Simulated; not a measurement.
# Generalised stacking fault on (111) (shuffle set) of a GaAs-GaSb solid solution (48 atoms): cost and accuracy of settings

Aim: see how far forces, energy and pressure of generalised stacking fault on (111) (shuffle set) of a GaAs-GaSb solid solution (48 atoms) move when the settings change, and what each change costs. A setting counts as converged where the r.m.s. difference of forces stays under 1 % of the r.m.s. force.

Main program and level: unnamed code; Kohn-Sham DFT, PBE, PAW (set soft_2), plane waves.

This is a report of a sequence of runs, with most program output left out.

## 1. Starting point

The cell holds 48 atoms: 24 Ga, 10 Sb and 14 As. Its edges and angles: a = 8.267 Å, b = 7.159 Å, c = 20.252 Å, α = 90.0°, β = 89.0°, γ = 90.0°. It derives from GaAs and GaSb. Zinc-blende GaAs lattice (a = 5.8453 Å, the value set for the mixture), cell with z along [111], 2 x 1 x 2 periods; the third cell vector is tilted by 0.083 of 1/2[1-10] and lengthened by 0 Å, so the cell holds one fault (shuffle set); displaced by a Gaussian of 0.01 Å; 10 of 24 As sites given to Sb at random (lattice constant by Vegard's rule between GaAs and GaSb).

What the set-up can't give: The host structure and its lattice constant were typed by rule, without a check against the phase diagram. The levels lack spin–orbit coupling, which is large for the heavy elements here.

## 2. Plane-wave single point

This run is the reference for what follows, at a cutoff of 420 eV.

File input.yaml:

```yaml
crystal:
  lattice:
    - [8.2665, 0.0, 0.0]
    - [0.0, 7.159, 0.0]
    - [0.34447, 0.0, 20.24871]
  atoms:
    - { symbol: Ga, position: [0.71266, 0.49949, 0.93768] }
    - { symbol: Sb, position: [0.74689, 0.4992, 0.06321] }
    - { symbol: Ga, position: [0.74559, 0.83, 0.10396] }
    - { symbol: As, position: [0.73917, 0.83388, 0.2295] }
    - { symbol: Ga, position: [0.21189, 0.49954, 0.93758] }
    - { symbol: As, position: [0.24816, 0.4992, 0.06177] }
    - { symbol: Ga, position: [0.24594, 0.82928, 0.10454] }
    - { symbol: As, position: [0.24043, 0.834, 0.22878] }
[... 36 atom lines left out ...]
    - { symbol: Ga, position: [0.97015, 0.66722, 0.77169] }
    - { symbol: As, position: [0.96032, 0.66543, 0.89609] }
    - { symbol: Ga, position: [0.21753, 0.16662, 0.77061] }
    - { symbol: Sb, position: [0.21442, 0.16416, 0.8957] }
kpoints:
  mp_grid: { grid: [2, 2, 1] }
hamiltonian:
  xc: pbe
scf:
  occupations: { method: gaussian, width: 0.05 }
output:
  forces: true
  stress: true
  populations: true
  dos:
    method: { smearing: { sigma: 0.1 } }
    de: 0.1
    projected: { site_lists: { As: [As], Ga: [Ga], Sb: [Sb] } }
  eigenvalues: true
  write_density: true
  write_potential: true
  volumetric_format: npy
  elf: true
```

Started as:

```console
dft run input.yaml --threads 4 --pin off --max-ram 15872MiB --backend cpu --events-out ev --progress --plain --runs-dir out
```

Wall time 38 s (4 threads of Intel Xeon 6975P-C (Granite Rapids), shared host); peak memory 7.9 GiB; 2.4 min of CPU time.

Numbers from this run:

* free energy: -223631.4743 eV
* free energy per atom: -4658.9890 eV/atom
* SCF cycles: 8
* pressure: 3.512 GPa
* r.m.s. force component: 0.5003 eV/Å
* longest force: 1.587 eV/Å
* Fermi energy: 8.174 eV
* levels partly filled by over 2 per cent: 2
* spilling of the projection: 0.001507

The r.m.s. force component of 0.50 eV/Å and the pressure of 3.5 GPa set the scale for the differences below.

## 3. Dispersion D3(BJ)

Semilocal functionals miss long-range dispersion, so a term for it is added. Such a term doesn't depend on the density, so the levels stay.

This step: Kohn-Sham DFT, PBE+D3(BJ), PAW (set soft_2), plane waves.

input.yaml, the sections that differ from step 2:

```yaml
hamiltonian:
  xc: pbe
  dispersion: d3bj
output:
  forces: true
  stress: true
  populations: true
  dos:
    method: { smearing: { sigma: 0.08 } }
    de: 0.1
    projected: { site_lists: { As: [As], Ga: [Ga], Sb: [Sb] } }
  eigenvalues: true
# crystal, kpoints, scf: as in step 2
```

Elapsed: 35 s, on 4 threads; peak memory 7.8 GiB; 2.2 min of CPU time.

Forces differ from the reference by 1.5 meV/Å r.m.s., 0.31 % of their size; the pressure by -2.3 GPa.

## 4. Support functions high

With localised support functions most steps grow linearly with size, though the diagonalisation grows faster unless the density matrix is cut; this run measures error and cost at this size. The level high gives here a grid of 48×48×108 points and a radius of 5.23 Å.

This step: Kohn-Sham DFT, PBE, PAW (set soft_2), localised support functions (high).

input.yaml, the sections that differ from step 3:

```yaml
hamiltonian:
  xc: pbe
scf:
  occupations: { method: gaussian, width: 0.05 }
  eigensolver: { kind: { support_functions: { accuracy: high } } }
  mixing: { beta: 0.4 }
  max_iter: 150
output:
  forces: true
  stress: true
# crystal, kpoints: as in step 3
```

Run time: 5.3 min. Hardware: 4 threads; peak memory 5.2 GiB; 21 min of CPU time.

The program notes that the band table was not solved further than the SCF left it and it switched symmetry off.

Keys that differ from the reference: support_functions.accuracy = "high", scf.max_iter = 150 and scf.mixing.beta = 0.4.

Forces differ from the reference by 0.085 meV/Å r.m.s., 0.017 % of their size, well within a tolerance of 1 %; the energy by -1.5 meV/atom. It took 5.3 min and 19 cycles; the reference's time can't be set against it, since the two runs asked for unlike analyses.

## 5. Functional BLYP

BLYP pairs Becke exchange with LYP correlation, a common choice for molecules and liquids; it tends to underbind solids.

This step: Kohn-Sham DFT, BLYP, PAW (set soft_2), plane waves.

input.yaml, the sections that differ from step 4:

```yaml
hamiltonian:
  xc: blyp
scf:
  occupations: { method: gaussian, width: 0.05 }
output:
  forces: true
  stress: true
  populations: true
  dos:
    method: { smearing: { sigma: 0.08 } }
    de: 0.1
    projected: { site_lists: { As: [As], Ga: [Ga], Sb: [Sb] } }
  eigenvalues: true
# crystal, kpoints: as in step 4
```

It took 35 s on 4 threads; peak memory 7.8 GiB; 2.2 min of CPU time.

Forces differ from the reference by 21 meV/Å r.m.s., 4.1 % of their size; the pressure by +3.5 GPa.

## 6. Functional LDA

LDA has no gradient correction and tends to overbind.

This step: Kohn-Sham DFT, LDA, PAW (set soft_2), plane waves.

Changes to input.yaml since step 5:

```diff
@@ -10,3 +10,3 @@
 hamiltonian:
-  xc: blyp
+  xc: lda
 scf:
@@ -16,3 +16,3 @@
   stress: true
-  populations: true
+  populations: intrinsic
   dos:
```

The job ended after 36 s (4 threads; peak memory 7.8 GiB).

Forces differ from the reference by 38 meV/Å r.m.s., 7.6 % of their size; the pressure by -4.4 GPa.

## 7. Support functions low

The cell is solved in localised support functions. The level low gives here a grid of 48×36×90 points and a radius of 4.37 Å.

This step: Kohn-Sham DFT, PBE, PAW (set soft_2), localised support functions (low).

input.yaml, the sections that differ from step 6:

```yaml
hamiltonian:
  xc: pbe
scf:
  occupations: { method: gaussian, width: 0.05 }
  eigensolver: { kind: { support_functions: { accuracy: low } } }
  mixing: { beta: 0.4 }
  max_iter: 150
output:
  forces: true
  stress: true
# crystal, kpoints: as in step 6
```

The job ended after 83 s (4 threads; peak memory 2.7 GiB).

Keys that differ from the reference: support_functions.accuracy = "low", scf.max_iter = 150 and scf.mixing.beta = 0.4.

Forces differ from the reference by 0.61 meV/Å r.m.s., 0.12 % of their size, well within a tolerance of 1 %; the energy by -1.5 meV/atom. It took 83 s and 11 cycles; the reference's time can't be set against it, since the two runs asked for unlike analyses.

## 8. Cutoff 250 eV

A lower cutoff means fewer plane waves; the question is what that does to the forces. It goes from 420 to 250 eV.

This step: Kohn-Sham DFT, PBE, PAW (set soft_2), plane waves.

input.yaml, the sections that differ from step 7:

```yaml
scf:
  occupations: { method: gaussian, width: 0.05 }
output:
  forces: true
  stress: true
  populations: intrinsic
  dos:
    method: { smearing: { sigma: 0.1 } }
    de: 0.1
    projected: { site_lists: { As: [As], Ga: [Ga], Sb: [Sb] } }
  eigenvalues: true
basis:
  ecutwfc: "250 eV"
# crystal, kpoints, hamiltonian: as in step 7
```

Run time: 18 s. Hardware: 4 threads; peak memory 4.2 GiB; 71 s of CPU time.

The program notes that the cutoff lies under the one recommended for these potentials.

Forces differ from the reference by 20 meV/Å r.m.s., 3.9 % of their size, over a tolerance of 1 %; the energy by +1061 meV/atom and the pressure by -0.53 GPa. The setting is coarser than the default on purpose.

## 9. A changed input

The input is spoilt on purpose; the run shows how that looks.

input.yaml, the sections that differ from step 8:

```yaml
scf:
  max_iter: 75
output:
  forces: true
# crystal, kpoints, hamiltonian: as in step 8
# basis: removed
```

The job ended after 0.02 s (4 threads; peak memory 0.028 GiB).

The run ended with an error.

The program's message: “Error: YAML parse error: `scf.occupations.method` is required: fixed only where the cell keeps a band gap throughout the run, explicit beside scf.occupations.values (under evaluate: without them), els …”

The fault in the input: no occupation method (scf.occupations.method removed and scf.occupations.width removed). The fix is to set scf.occupations.method back to "gaussian" and set scf.occupations.width back to 0.05.

## 10. The ladder side by side

Each row is set against the plane-wave reference (Kohn-Sham DFT, PBE, PAW (set soft_2), plane waves; r.m.s. force component 0.500 eV/Å). Energies are set beside the reference only for runs with its functional, potentials and electron count. The program adds a Pulay correction for the finite basis to its stress, so pressure follows the cutoff otherwise than in a code without one. Times are for 4 threads of Intel Xeon 6975P-C (Granite Rapids), shared host. The reference's time includes the DOS, ELF and grids, which some other runs skip.

```
                   run  Δ force, r.m.s. (meV/Å)  share of r.m.s. force (%)  Δ energy (meV/atom)  Δ pressure (GPa)  cycles     time  host memory (GiB)
             reference                        -                          -                    -                 -       8     38 s                7.9
     dispersion D3(BJ)                     1.54                      0.307                    -             -2.29       8     35 s                7.8
support functions high                    0.085                     0.0169                -1.46           -9.0e-4      19  5.3 min                5.2
       functional BLYP                     20.5                       4.10                    -              3.53       8     35 s                7.8
        functional LDA                     37.8                       7.56                    -             -4.41       8     36 s                7.8
 support functions low                    0.609                      0.122                -1.50            0.0043      11     83 s                2.7
         cutoff 250 eV                     19.6                       3.92                 1061            -0.529       9     18 s                4.2
```

## 11. What the reference run shows

The comparisons rest on this run, so its electronic structure is set out here.

Length of the force by element:

```
element  coordination  atoms  mean length of the force (eV/Å)  spread   least   most
     As           all     14                            0.228   0.106  0.0618  0.389
     Ga           all     24                             1.15   0.336  0.0833   1.59
     Sb           all     10                            0.278  0.0974   0.133  0.417
```

Löwdin charges by element (they lack the spilled electrons, 0.021 e an atom on average):

```
element  coordination  atoms  mean charge (e)  spread    least     most
     As           all     14          -0.0298  0.0036  -0.0345  -0.0239
     Ga           all     24           -0.101  0.0935   -0.239   0.0609
     Sb           all     10            0.386  0.0054    0.378    0.393
```

Charge against the make-up of the first shell:

```
Sb neighbours of Ga  atoms  mean charge (e)
                  0      2             0.06
                  1     10           -0.034
                  2      6           -0.135
                  3      6           -0.234
```

States in the cell by windows of 1 eV, zero at the Fermi level; the larger projections on atomic orbitals stand beside the total:

```
from (eV)  to (eV)  total  Ga p  As p  Sb p  Ga s  Sb s  As s
      -14      -13    0.0   0.0   0.0   0.0   0.0   0.0   0.0
      -13      -12    1.4   0.1   0.0   0.0   0.5   0.2   0.6
      -12      -11   13.2   2.3   0.2   0.3   2.8   1.4   5.9
      -11      -10   23.8   5.2   0.3   0.3   2.8   4.2  10.3
      -10       -9    9.6   2.5   0.1   0.1   0.8   4.7   1.0
       -9       -8    0.0   0.0   0.0   0.0   0.0   0.0   0.0
       -8       -7    0.6   0.0   0.1   0.2   0.3   0.0   0.0
       -7       -6   26.6   2.0   5.5   5.2  12.2   0.6   0.8
       -6       -5   10.8   1.1   2.6   1.8   3.8   0.7   0.7
       -5       -4    5.8   0.7   1.4   1.1   1.7   0.5   0.5
       -4       -3   27.4   9.7   8.8   6.3   1.5   0.4   0.4
       -3       -2   32.1  11.0  12.6   6.9   0.9   0.2   0.2
       -2       -1   32.2   9.8  13.5   7.9   0.4   0.1   0.1
       -1        0    8.3   1.9   3.7   2.5   0.1   0.0   0.0
        0        1    3.9   0.9   0.3   0.3   1.3   0.3   0.6
        1        2   21.4   6.8   3.5   2.5   4.7   0.8   1.6
        2        3   27.4   7.9   5.3   3.3   5.5   1.3   1.4
        3        4   27.8  14.9   3.8   2.4   1.8   1.0   0.7
        4        5   34.1  15.6   5.5   3.7   2.0   0.7   0.5
```

Between -26 and -14 eV lie 240 more states.

The stored curve holds about 432 of the 672 electrons; the rest, give or take the few that broadening carries across the Fermi level, lie in deeper levels below its range.

The levels nearest the highest filled one (over half full), pooled over k-points and spins:

```
level less the highest filled one (eV)  occupation
                                -0.445           2
                                -0.415           2
                                -0.269           2
                                -0.146           2
                               -0.0756           2
                                     0        1.91
                                 0.120       0.089
                                 0.479           0
                                 0.518           0
                                 0.633           0
                                 0.682           0
                                 0.801           0
```

ELF in the cb plane at fractional x = 0.226, with atoms of Ga and As and Sb within 0.2 Å of it. It is the smooth field of the valence electrons, not physical close to the nuclei.

Values, 10 rows by 16 columns, each cell a mean:
```
0.62 0.62 0.54 0.09 0.20 0.18 0.03 0.14 0.24 0.24 0.58 0.61 0.62 0.14 0.23 0.26
0.65 0.27 0.51 0.05 0.02 0.03 0.01 0.15 0.15 0.15 0.66 0.26 0.54 0.11 0.02 0.04
0.61 0.55 0.47 0.04 0.08 0.13 0.07 0.27 0.32 0.24 0.59 0.53 0.55 0.08 0.07 0.15
0.24 0.41 0.20 0.04 0.22 0.26 0.30 0.60 0.71 0.41 0.20 0.40 0.28 0.04 0.18 0.29
0.02 0.04 0.03 0.03 0.23 0.10 0.37 0.57 0.39 0.43 0.03 0.04 0.04 0.02 0.20 0.14
0.02 0.05 0.05 0.05 0.27 0.14 0.37 0.60 0.46 0.41 0.02 0.04 0.05 0.04 0.27 0.19
0.05 0.22 0.22 0.30 0.62 0.54 0.27 0.44 0.53 0.23 0.03 0.19 0.23 0.29 0.50 0.55
0.09 0.23 0.17 0.57 0.49 0.60 0.20 0.06 0.11 0.04 0.06 0.24 0.15 0.48 0.25 0.27
0.11 0.20 0.12 0.59 0.37 0.52 0.19 0.02 0.04 0.02 0.07 0.23 0.09 0.47 0.16 0.17
0.31 0.52 0.31 0.43 0.58 0.56 0.11 0.06 0.19 0.16 0.23 0.53 0.34 0.41 0.39 0.40
```
Columns run along c (16.0 Å, from fractional 0.17 to 0.96 of the cell), rows up along b (7.2 Å). Atoms in or near the plane, at fractional coordinates: Ga at (0.94, 0.50), As at (0.23, 0.83), Ga at (0.27, 0.16), As at (0.40, 0.17), Ga at (0.44, 0.50), As at (0.56, 0.50), Ga at (0.60, 0.84), As at (0.73, 0.83), Ga at (0.77, 0.17), Sb at (0.90, 0.16).

[end of part 1 of 2]

[Logs are printed without paths, hosts, clocks, repeated set-up lines and the standing remarks that a program may print on its own settings, such as how far it seeks lower states.]

[Hosts, paths, dates, database ids (printed as entryN), source tags and the programs' standing remarks are cut or masked in the printed files.]
